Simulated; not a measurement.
The crystal is MgI2/MgI2/MgI2 (1T multilayer).

The cell holds 9 atoms: 3 Mg and 6 I. Its edges and angles: a = 4.064 Å, b = 4.064 Å, c = 56.300 Å, α = 90.0°, β = 90.0°, γ = 120.0°. It derives from I2Mg1. Regions: layer 1 (MgI2), 3 atoms (1 Mg and 2 I); layer 2 (MgI2), 3 atoms (1 Mg and 2 I); layer 3 (MgI2), 3 atoms (1 Mg and 2 I). Vacuum lies along c.

```xyz
9
Lattice="4.0644 0.0000 0.0000 -2.0322 3.5199 0.0000 0.0000 0.0000 56.3000" Properties=species:S:1:pos:R:3
Mg    0.0000    0.0000   21.5578
I     0.0000    2.3466   23.2313
I     2.0322    1.1733   19.8788
Mg    0.0000    0.0000   28.1500
I     0.0000    2.3466   29.8197
I     2.0322    1.1733   26.4803
Mg    0.0000    0.0000   34.7422
I     0.0000    2.3466   36.4212
I     2.0322    1.1733   33.0687
```

The structure was relaxed with PBEsol-D3(BJ). At the settings of the band run the largest force is still 0.07 eV/Å. The runs that relaxed it are not among those shown. Spin-orbit coupling is left out unless a run names it. PAW set soft_2, made with PBE.

Gaps computed with an electronic-structure code without a self-energy: PBEsol 3.52 eV.

Q: Estimate the G0W0@PBEsol gap with 3×3×1 mesh, 958 empty bands, screening to 65 eV, default PAW files.

About 5.30 eV: on its mesh the run moves the gap from 3.81 eV by +1.49 eV. A band edge moves to another state on the way. Bands and cutoff are finite, so the gap is not at the basis limit. The miss can reach some tenths of an eV and take either sign; the mesh is an error of its own. The mesh in the plane is coarse for a sheet; gap and any exciton binding can still move on denser ones. The many-body steps are scalar-relativistic: spin-orbit coupling is not in them.

Measured cost of the runs behind these results (PBEsol, MgI2, 9 atoms, cutoff 420 eV), all on 8 threads of Arm Neoverse V1, shared host:

| run | k-mesh | empty bands | screening cutoff | frequencies | wall time |
| --- | --- | --- | --- | --- | --- |
| SCF and bands | 6×6×1 | – | – | – | 13 s |
| G0W0 | 3×3×1 | 958 | 65 eV | contour deformation | 4.6 min |

[Paths, hosts, dates, memory and timing lines, banners, echoed tables and standing remarks are left out of the program output.]

[Logs are printed without paths, hosts, clocks, repeated set-up lines and the standing remarks that a program may print on its own settings, such as how far it seeks lower states.]

[Runs of the session that timed out or met a known fault of the program may be left out.]

[Cells called generated may have been cut or substituted from an entry of the Crystallography Open Database or the Materials Project.]

[Hosts, paths, dates, database ids (printed as entryN), source tags and the programs' standing remarks are cut or masked in the printed files.]
